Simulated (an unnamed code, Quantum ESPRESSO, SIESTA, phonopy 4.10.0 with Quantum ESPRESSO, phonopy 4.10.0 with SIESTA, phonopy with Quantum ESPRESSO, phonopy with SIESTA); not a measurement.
# Li3SF (Pm-3m): converging finite-displacement phonons

Which setting is enough for the force constants of Li3SF (Pm-3m)?

Main program and level: Quantum ESPRESSO 7.5; DFT LDA, scalar-relativistic, plane waves, JTH PAW pseudopotentials (first level).

Most raw output is cut from this account.

The structure was built from a prototype and need not be the compound's stable phase.

## 1. Set-up

The structure is cubic, space group Pm-3m (No. 221). Conventional cell: a = 4.940 Å, b = 4.940 Å, c = 4.940 Å, α = 90.00°, β = 90.00°, γ = 90.00°. Nearest to F lie 12 Li at 3.49 Å. Nearest to S lie 6 Li at 2.47 Å. Li has 2 S at 2.47 Å nearest. Farther neighbours and most contacts between anions are not listed.

## 2. A probe with smearing

A cheap run with smearing and empty bands tells whether the crystal has a gap, which sets the smearing width and the k meshes later on.

This step: DFT LDA, scalar-relativistic, plane waves, PAW; PAW set soft_1 (unnamed code).

input.yaml reads:

```yaml
crystal:
  lattice:
    - [4.94, 0.0, 0.0]
    - [0.0, 4.94, 0.0]
    - [0.0, 0.0, 4.94]
  atoms:
    - { symbol: F, position: [0.0, 0.0, 0.0] }
    - { symbol: S, position: [0.5, 0.5, 0.5] }
    - { symbol: Li, position: [0.5, 0.5, 0.0] }
    - { symbol: Li, position: [0.5, 0.0, 0.5] }
    - { symbol: Li, position: [0.0, 0.5, 0.5] }
kpoints:
  mp_grid: { grid: [4, 4, 4] }
hamiltonian:
  xc: lda
  pseudopotentials: { kind: paw, paw: { folder: soft_1 }, xc_functional: pbe }
scf:
  occupations: { method: gaussian, width: 0.1 }
output:
  forces: true
  stress: true
  eigenvalues: true
```

Command:

```
> dft run input.yaml --threads 2 --pin off --max-ram 5120MiB --backend cpu --events-out ev --progress --plain --runs-dir out
```

The job ended after 0.75 s (2 threads of AMD EPYC 7B13 (Zen 3), shared host; peak memory 0.38 GiB; 1.3 s of CPU time).

Numbers from this step:

| Property | Result |
| --- | --- |
| pressure | -5.715 GPa |
| gap on the k-mesh | 2.943 eV |
| volume per atom | 24.11 Å³ |

A gap of 2.9 eV opens on this mesh, so the crystal is taken as an insulator; the start stands at -5.7 GPa.

## 3. The level's own cell, Quantum ESPRESSO LDA

A level has its own equilibrium cell, which is sought here; levels that aren't relaxed below take the first one's cell. Plane waves with JTH PAW potentials: the basis doesn't move with the atoms and converges with the cutoff.

This step: DFT LDA, scalar-relativistic, plane waves, JTH PAW pseudopotentials (Quantum ESPRESSO 7.5).

relax.py reads:

```python
import os
import numpy as np
from ase.io import read, write
from ase.calculators.espresso import Espresso, EspressoProfile
from ase.constraints import FixSymmetry
from ase.optimize import BFGS
from ase.filters import FrechetCellFilter

def calculator(label):
    return Espresso(profile=EspressoProfile(command='mpirun -n 2 pw.x -nk 2', pseudo_dir=os.path.abspath('pseudo')), directory=label,
                    pseudopotentials={'F': 'F.upf', 'S': 'S.upf', 'Li': 'Li.upf'}, kpts=(4, 4, 4),
                    input_data=dict(ecutwfc=68.0, ecutrho=340.0, occupations='smearing', smearing='gaussian', degauss=0.002, conv_thr=1e-10,
                                    mixing_beta=0.7, electron_maxstep=200, tprnfor=True, tstress=True))

atoms = read('POSCAR')
atoms.set_constraint(FixSymmetry(atoms, symprec=1e-3))
atoms.calc = calculator('relax')
opt = BFGS(FrechetCellFilter(atoms), trajectory='relax.traj')
if not opt.run(fmax=0.002, steps=80):
    raise RuntimeError('relaxation not converged')
print('cell', atoms.cell.cellpar().round(4), 'volume per atom', round(atoms.get_volume() / len(atoms), 4))
```

POSCAR reads:

```
F  S  Li
 1.0000000000000000
     4.9400000000000004    0.0000000000000000    0.0000000000000000
     0.0000000000000000    4.9400000000000004    0.0000000000000000
     0.0000000000000000    0.0000000000000000    4.9400000000000004
 F   S   Li 
   1   1   3
Direct
  0.0000000000000000  0.0000000000000000  0.0000000000000000
  0.5000000000000000  0.5000000000000000  0.5000000000000000
  0.5000000000000000  0.5000000000000000  0.0000000000000000
  0.5000000000000000  0.0000000000000000  0.5000000000000000
  0.0000000000000000  0.5000000000000000  0.5000000000000000
```

Command:

```
> python relax.py
```

Relaxation path:

```csv
step,energy less that of the first step (eV),volume (Å³)
1,0.0000,120.55
2,-0.0313,119.67
3,-0.4696,106.13
4,-0.7501,94.13
5,-0.8282,83.49
6,-0.8315,85.00
7,-0.8314,84.86
```

```csv
"conventional cell, symmetrised",before,after,change
a (Å),4.940,4.394,-11.0 %
b (Å),4.940,4.394,-11.0 %
c (Å),4.940,4.394,-11.0 %
volume (Å³/atom),24.11,16.97,-29.6 %
```

The relaxed structure:

```cif
data_structure
_symmetry_space_group_name_H-M 'P 1'
_symmetry_Int_Tables_number 1
_cell_length_a 4.3945
_cell_length_b 4.3945
_cell_length_c 4.3945
_cell_angle_alpha 90.000
_cell_angle_beta 90.000
_cell_angle_gamma 90.000
_cell_volume 84.86
loop_
_atom_site_label
_atom_site_type_symbol
_atom_site_fract_x
_atom_site_fract_y
_atom_site_fract_z
_atom_site_occupancy
F1 F 0.00000 0.00000 0.00000 1
S2 S 0.50000 0.50000 0.50000 1
Li3 Li 0.50000 0.50000 0.00000 1
Li4 Li 0.50000 0.00000 0.50000 1
Li5 Li 0.00000 0.50000 0.50000 1
```

Worked out from the results:

| Quantity | Value |
| --- | --- |
| volume per atom | 16.97 Å³ |

The cutoff is raised for this step, since the stress converges more slowly than the forces and a low one would shrink the cell.

## 4. Forces on displaced atoms, Quantum ESPRESSO LDA (own cell)

At the zone centre all cells move alike, so single atoms of the unit cell are moved, by 0.02 Å along the few directions that symmetry leaves unlike. A plane-wave run of another program serves as the yardstick of the series.

forces.py reads:

```python
import os
import numpy as np
from ase.io import read, write
from ase.calculators.espresso import Espresso, EspressoProfile
from glob import glob

def calculator(label):
    return Espresso(profile=EspressoProfile(command='mpirun -n 2 pw.x -nk 2', pseudo_dir=os.path.abspath('pseudo')), directory=label,
                    pseudopotentials={'F': 'F.upf', 'S': 'S.upf', 'Li': 'Li.upf'}, kpts=(4, 4, 4),
                    input_data=dict(ecutwfc=50.0, ecutrho=250.0, occupations='smearing', smearing='gaussian', degauss=0.002, conv_thr=1e-10,
                                    mixing_beta=0.7, electron_maxstep=200, tprnfor=True, tstress=False))

forces = []
for name in sorted(glob('POSCAR-*')):
    atoms = read(name, format='vasp')
    atoms.calc = calculator(name.replace('POSCAR', 'disp'))
    forces.append(atoms.get_forces())
    print(name, 'energy', round(atoms.get_potential_energy(), 6), 'eV  largest force', round(float(abs(forces[-1]).max()), 5), 'eV/A', flush=True)
np.save('forces.npy', np.array(forces))
```

POSCAR reads:

```
F  S  Li
 1.0000000000000000
     4.3944886999999984    0.0000000000000000    0.0000000000000000
     0.0000000000000000    4.3944886999999984    0.0000000000000000
     0.0000000000000000    0.0000000000000000    4.3944886999999984
 F   S   Li 
   1   1   3
Direct
  0.0000000000000000  0.0000000000000000  0.0000000000000000
  0.5000000000000000  0.5000000000000000  0.5000000000000000
  0.5000000000000000  0.5000000000000000  0.0000000000000000
  0.5000000000000000  0.0000000000000000  0.5000000000000000
  0.0000000000000000  0.5000000000000000  0.5000000000000000
```

displace.py reads:

```python
import phonopy
from phonopy.interface.calculator import read_crystal_structure, write_supercells_with_displacements

cell, info = read_crystal_structure('POSCAR', interface_mode='vasp')
ph = phonopy.Phonopy(cell, supercell_matrix=[1, 1, 1], primitive_matrix='P')
ph.generate_displacements(distance=0.02)
write_supercells_with_displacements('vasp', ph.supercell, ph.supercells_with_displacements)
ph.save('phonopy_disp.yaml')
print(len(ph.supercells_with_displacements), 'displaced supercells of', len(ph.supercell), 'atoms')
```

Command:

```
> python displace.py
> python forces.py
```

The largest force components lie between 0.020 and 0.19 eV/Å. The forces are taken at 50 Ry, well under the cutoff of the relaxation, so they carry a larger basis error.

## 5. From forces to phonons, Quantum ESPRESSO LDA (own cell)

Forces over shifts give the constants, symmetry fills in the rest, and the drift of the forces is removed so that the acoustic modes vanish at Γ.

phonons.py reads:

```python
import numpy as np
import phonopy

ph = phonopy.load('phonopy_disp.yaml', produce_fc=False, is_nac=False)
f = np.load('forces.npy')
ph.forces = f - f.mean(axis=1, keepdims=True)
ph.produce_force_constants()
ph.symmetrize_force_constants()
ph.run_qpoints([[0, 0, 0]])
print('THz', np.round(ph.qpoints.frequencies[0], 3))
ph.set_irreps([0, 0, 0], degeneracy_tolerance=0.05)
ph.show_irreps()
```

Command:

```
> python phonons.py
```

Numbers from this step:

| Quantity | Value |
| --- | --- |
| highest optical zone-centre mode (no LO-TO term) | 680.2 cm⁻¹ |
| lowest optical zone-centre mode | -222.6 cm⁻¹ |

No LO-TO term; unit eigenvectors of the mass-weighted matrix. Modes at Γ, with each element's share of the kinetic energy (negative means imaginary):

```csv
mode,frequency (cm⁻¹),symmetry,F %,S %,Li %
1,-222.6,T1u,42,0,58
2,-222.6,T1u,42,0,58
3,-222.6,T1u,42,0,58
4,-184.8,T2u,0,0,100
5,-184.8,T2u,0,0,100
6,-184.8,T2u,0,0,100
7,0.0,T1u,26,45,29
8,0.0,T1u,26,45,29
9,0.0,T1u,26,45,29
10,176.4,T1u,31,40,28
11,176.4,T1u,31,40,28
12,176.4,T1u,31,40,28
13,680.2,T1u,0,15,85
14,680.2,T1u,0,15,85
15,680.2,T1u,0,15,85
```

Displacements in mode 2 (-222.6 cm⁻¹), the largest set to 1:
```
F1   0.00 -0.27  0.73
S2   0.00  0.00  0.01
Li3  0.00  0.37 -0.06
Li4  0.00  0.02 -1.00
Li5  0.00  0.37 -1.00
```

Displacements in mode 5 (-184.8 cm⁻¹), the largest set to 1:
```
F1   0.00  0.00  0.00
S2   0.00  0.00  0.00
Li3 -0.16  0.14  0.00
Li4  0.16  0.00  1.00
Li5  0.00 -0.14 -1.00
```

The lowest optical mode at Γ is imaginary, 223i cm⁻¹.

## 6. Forces on displaced atoms, cutoff 600 Ry

The cutoff sets the plane-wave basis or, with atomic orbitals, the real-space grid on which the energy ripples as atoms move; second derivatives magnify both errors, so it is scanned. Strictly confined atomic orbitals (TZP) keep the basis small; forces then carry an error of the basis and a ripple from the real-space grid.

This step: DFT LDA, numerical atomic orbitals (TZP), PseudoDojo norm-conserving pseudopotentials converted to PSML (SIESTA 5.4.2).

forces.py reads:

```python
import os
import numpy as np
from ase.io import read, write
from ase.units import Rydberg
from ase.calculators.siesta import Siesta
from ase.calculators.siesta.parameters import Species
from glob import glob

def calculator(label):
    return Siesta(label='siesta', directory=label, command='mpirun -n 2 siesta < PREFIX.fdf > PREFIX.out', xc='PW92', basis_set='TZP',
                  energy_shift=0.02 * Rydberg, mesh_cutoff=600 * Rydberg, spin='non-polarized', pseudo_path=os.path.abspath('pseudo'), symlink_pseudos=True,
                  species=[Species(symbol=e, basis_set='TZP', pseudopotential=e + '.psml') for e in ['F', 'S', 'Li']],
                  fdf_arguments={'kgrid.MonkhorstPack': ['4 0 0 0.0', '0 4 0 0.0', '0 0 4 0.0'], 'SCF.DM.Tolerance': 1e-6, 'MaxSCFIterations': 200, 'SCF.MustConverge': True,
                                 'ElectronicTemperature': '0.01 eV', 'SCF.Mixer.Weight': 0.2, 'SCF.Mixer.History': 8, 'Diag.ParallelOverK': True, 'PAO.Polarization.NonPerturbative': True})

forces = []
for name in sorted(glob('POSCAR-*')):
    atoms = read(name, format='vasp')
    atoms.calc = calculator(name.replace('POSCAR', 'disp'))
    forces.append(atoms.get_forces())
    print(name, 'energy', round(atoms.get_potential_energy(), 6), 'eV  largest force', round(float(abs(forces[-1]).max()), 5), 'eV/A', flush=True)
np.save('forces.npy', np.array(forces))
```

POSCAR is that of step 4.

displace.py is that of step 4.

Command:

```
> python displace.py
> python forces.py
```

The largest force components lie between 0.026 and 0.20 eV/Å.

## 7. From forces to phonons, cutoff 600 Ry

phonons.py is that of step 5.

Command:

```
> python phonons.py
```

The highest optical mode goes from 680 cm⁻¹ in the first run to 689 cm⁻¹ in the same cell.

## 8. The two compared: Quantum ESPRESSO LDA JTH PAW 50 (own cell) and SIESTA LDA TZP, grid 600 Ry

Both runs label their modes, so like is set beside like.

Worked out from the results:

```yaml
root_mean_square_difference: 100.1 cm⁻¹
largest_difference: 193.9 cm⁻¹
```

Optical modes, paired by symmetry label. Frequencies side by side, by row:

```csv
q (reciprocal lattice),mode,Quantum ESPRESSO LDA JTH PAW 50 (own cell) (cm⁻¹),"SIESTA LDA TZP, grid 600 Ry (cm⁻¹)"
0 0 0,1,-222.6,-271.6
0 0 0,2,-222.6,-271.6
0 0 0,3,-222.6,-271.6
0 0 0,4,-184.8,-378.7
0 0 0,5,-184.8,-378.7
0 0 0,6,-184.8,-378.7
0 0 0,10,176.4,178.1
0 0 0,11,176.4,178.1
0 0 0,12,176.4,178.1
0 0 0,13,680.2,688.8
0 0 0,14,680.2,688.8
0 0 0,15,680.2,688.8
```

The largest difference on the solved modes is 193.9 cm⁻¹, 29 % of the first level's highest frequency, on a mode that goes from 185i to 379i cm⁻¹.

## 9. Forces on displaced atoms, cutoff 80 Ry

forces.py: that of step 6 with these lines changed.

```diff
@@ -10,3 +10,3 @@
     return Siesta(label='siesta', directory=label, command='mpirun -n 2 siesta < PREFIX.fdf > PREFIX.out', xc='PW92', basis_set='TZP',
-                  energy_shift=0.02 * Rydberg, mesh_cutoff=600 * Rydberg, spin='non-polarized', pseudo_path=os.path.abspath('pseudo'), symlink_pseudos=True,
+                  energy_shift=0.02 * Rydberg, mesh_cutoff=80 * Rydberg, spin='non-polarized', pseudo_path=os.path.abspath('pseudo'), symlink_pseudos=True,
                   species=[Species(symbol=e, basis_set='TZP', pseudopotential=e + '.psml') for e in ['F', 'S', 'Li']],
```

POSCAR is that of step 6.

displace.py is that of step 6.

Command:

```
> python displace.py
> python forces.py
```

The largest force components lie between 0.065 and 0.18 eV/Å. The forces don't sum to zero: up to 0.088 eV/Å is left over, a ripple of the grid that the frequencies inherit.

## 10. From forces to phonons, cutoff 80 Ry

phonons.py is that of step 7.

Command:

```
> python phonons.py
```

The highest optical mode goes from 680 cm⁻¹ in the first run to 689 cm⁻¹ in the same cell.

## 11. Side by side: Quantum ESPRESSO LDA JTH PAW 50 (own cell) and SIESTA LDA TZP, grid 80 Ry

Worked out from the results:

```
root-mean-square difference : 92.07 cm⁻¹
largest difference          : 173.1 cm⁻¹
```

Optical modes, paired by symmetry label. Frequencies side by side, by row:

```csv
q (reciprocal lattice),mode,Quantum ESPRESSO LDA JTH PAW 50 (own cell) (cm⁻¹),"SIESTA LDA TZP, grid 80 Ry (cm⁻¹)"
0 0 0,1,-222.6,-176.8
0 0 0,2,-222.6,-176.8
0 0 0,3,-222.6,-176.8
0 0 0,4,-184.8,-357.8
0 0 0,5,-184.8,-357.8
0 0 0,6,-184.8,-357.8
0 0 0,10,176.4,218.7
0 0 0,11,176.4,218.7
0 0 0,12,176.4,218.7
0 0 0,13,680.2,688.6
0 0 0,14,680.2,688.6
0 0 0,15,680.2,688.6
```

The largest difference on the solved modes is 173.1 cm⁻¹, 25 % of the first level's highest frequency, on a mode that goes from 185i to 358i cm⁻¹.

## 12. Forces on displaced atoms, cutoff 150 Ry

forces.py: that of step 9 with these lines changed.

```diff
@@ -10,3 +10,3 @@
     return Siesta(label='siesta', directory=label, command='mpirun -n 2 siesta < PREFIX.fdf > PREFIX.out', xc='PW92', basis_set='TZP',
-                  energy_shift=0.02 * Rydberg, mesh_cutoff=80 * Rydberg, spin='non-polarized', pseudo_path=os.path.abspath('pseudo'), symlink_pseudos=True,
+                  energy_shift=0.02 * Rydberg, mesh_cutoff=150 * Rydberg, spin='non-polarized', pseudo_path=os.path.abspath('pseudo'), symlink_pseudos=True,
                   species=[Species(symbol=e, basis_set='TZP', pseudopotential=e + '.psml') for e in ['F', 'S', 'Li']],
```

POSCAR is that of step 9.

displace.py is that of step 9.

Command:

```
> python displace.py
> python forces.py
```

The largest force components lie between 0.026 and 0.19 eV/Å.

## 13. From forces to phonons, cutoff 150 Ry

phonons.py is that of step 10.

Command:

```
> python phonons.py
```

The highest optical mode goes from 680 cm⁻¹ in the first run to 686 cm⁻¹ in the same cell.

## 14. The two compared: Quantum ESPRESSO LDA JTH PAW 50 (own cell) and SIESTA LDA TZP, grid 150 Ry

Worked out from the results:

```
root-mean-square difference : 94.4 cm⁻¹
largest difference          : 183.2 cm⁻¹
```

Optical modes, paired by symmetry label. Frequencies side by side, by row:

```csv
q (reciprocal lattice),mode,Quantum ESPRESSO LDA JTH PAW 50 (own cell) (cm⁻¹),"SIESTA LDA TZP, grid 150 Ry (cm⁻¹)"
0 0 0,1,-222.6,-267.7
0 0 0,2,-222.6,-267.7
0 0 0,3,-222.6,-267.7
0 0 0,4,-184.8,-368
0 0 0,5,-184.8,-368
0 0 0,6,-184.8,-368
0 0 0,10,176.4,173.6
0 0 0,11,176.4,173.6
0 0 0,12,176.4,173.6
0 0 0,13,680.2,685.5
0 0 0,14,680.2,685.5
0 0 0,15,680.2,685.5
```

The largest difference on the solved modes is 183.2 cm⁻¹, 27 % of the first level's highest frequency, on a mode that goes from 185i to 368i cm⁻¹.

## 15. Displaced cells, cutoff 250 Ry

forces.py: that of step 12 with these lines changed.

```diff
@@ -10,3 +10,3 @@
     return Siesta(label='siesta', directory=label, command='mpirun -n 2 siesta < PREFIX.fdf > PREFIX.out', xc='PW92', basis_set='TZP',
-                  energy_shift=0.02 * Rydberg, mesh_cutoff=150 * Rydberg, spin='non-polarized', pseudo_path=os.path.abspath('pseudo'), symlink_pseudos=True,
+                  energy_shift=0.02 * Rydberg, mesh_cutoff=250 * Rydberg, spin='non-polarized', pseudo_path=os.path.abspath('pseudo'), symlink_pseudos=True,
                   species=[Species(symbol=e, basis_set='TZP', pseudopotential=e + '.psml') for e in ['F', 'S', 'Li']],
```

POSCAR is that of step 12.

displace.py is that of step 12.

Command:

```
> python displace.py
> python forces.py
```

The largest force components lie between 0.026 and 0.20 eV/Å.

## 16. Force constants by phonopy, cutoff 250 Ry

phonons.py is that of step 13.

Command:

```
> python phonons.py
```

The highest optical mode goes from 680 cm⁻¹ in the first run to 691 cm⁻¹ in the same cell.

## 17. Side by side: Quantum ESPRESSO LDA JTH PAW 50 (own cell) and SIESTA LDA TZP, grid 250 Ry

Worked out from the results:

* root-mean-square difference: 98.69 cm⁻¹
* largest difference: 191.4 cm⁻¹

(Part 1 of 2 ends here.)

[Host names and launcher messages were left out of these logs when they were recorded.]

[Logs are printed without paths, hosts, clocks, repeated set-up lines and the standing remarks that a program may print on its own settings, such as how far it seeks lower states.]

[Hosts, paths, dates, database ids (printed as entryN), source tags and the programs' standing remarks are cut or masked in the printed files.]
